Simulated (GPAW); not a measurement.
# Bi chain with an O atom on top of one atom: current against bias, fitted and tested on a withheld row

System: Bi chain with an O atom on top of one atom, 9 Bi and 1 O in the cell. Cell as run: a = 9.000, b = 9.000, c = 26.100 Å, angles 90.0, 90.0, 90.0°, 10 atoms. From the study “The basis that the transmission of a Bi chain with an O atom on top of one atom needs”.

Method: GPAW LCAO, PAW setups; Landauer transmission from Green's functions with principal layers (ASE), zero bias; GPAW LCAO, PAW setups; Landauer transmission from Green's functions with principal layers (ASE), zero bias (GPAW 26.7.0). Settings shared by all rows: DZP basis, PBE, grid spacing 0.18 Å, smearing width 0.1 eV, energies (-3, 3, 0.075) eV, broadening 0.0001 eV, 1×1×3 SCF mesh, 19 k-points along the leads, period 5.8 Å, temperature 300 K. The geometry was built from estimated bond lengths and not relaxed, so the numbers describe this model structure. The run had no spin polarisation, so a magnetic state, which chains and small molecules with open shells often have, wasn't tested. Spin-orbit coupling is left out, which matters for the heavy atoms here. The currents use the zero-bias T(E) throughout, which holds only while the bias is small against the distance to the nearest feature.

Current through one cell, from the zero-bias transmission. not self-consistent under bias; the bias window is split evenly.

Results; the value marked ? is withheld:

```
bias (V)  current (μA)
     0.1          12.6
     0.2          25.2
     0.5          62.6
       1         122.3
     1.5             ?
       2         233.5
```

**Question.** Choose a law, fit it, and give the withheld current (bias = 1.5 V).

**Law.** With a transmission fixed at zero bias and a window split evenly, the current is odd in the bias: the first term is the conductance and the next ones follow the change of the transmission across the window. In symbols, I = c1 V + c3 V³ + c5 V⁵, with current in μA.

**Fit.** Least squares on 5 rows gives c1 = 126.258, c3 = -4.4828 and c5 = 0.52642.

| bias (V) | computed | fit | computed − fit |
| --- | --- | --- | --- |
| 0.1 | 12.6 | 12.62 | -0.02 |
| 0.2 | 25.2 | 25.22 | -0.02 |
| 0.5 | 62.6 | 62.59 | 0.01 |
| 1 | 122.3 | 122.30 | 0.00 |
| 2 | 233.5 | 233.50 | 0.00 |

In this fit the linear term is a conductance of 1.63 G₀ (G₀ = 77.48 μS).

**Prediction.** At bias = 1.5 V the law predicts 178.26 μA. The computed value is 178.7 μA, 0.44 above the prediction (0.2 % of it). The row lies between fitted rows, so this is an interpolation. The miss is 33 times the rms residual of the fit, 0.01.

Measured cost: 26 s on 1 thread of AMD EPYC 9R45 (Zen 5), shared host (GPAW, transmission, PBE, LCAO, Bi9O, 10 atoms, k-mesh 1×1×3, basis dzp, transverse mesh 1×1).

[Logs are printed without paths, hosts, clocks, repeated set-up lines and the standing remarks that a program may print on its own settings, such as how far it seeks lower states.]

[Hosts, paths, dates, database ids (printed as entryN), source tags and the programs' standing remarks are cut or masked in the printed files.]
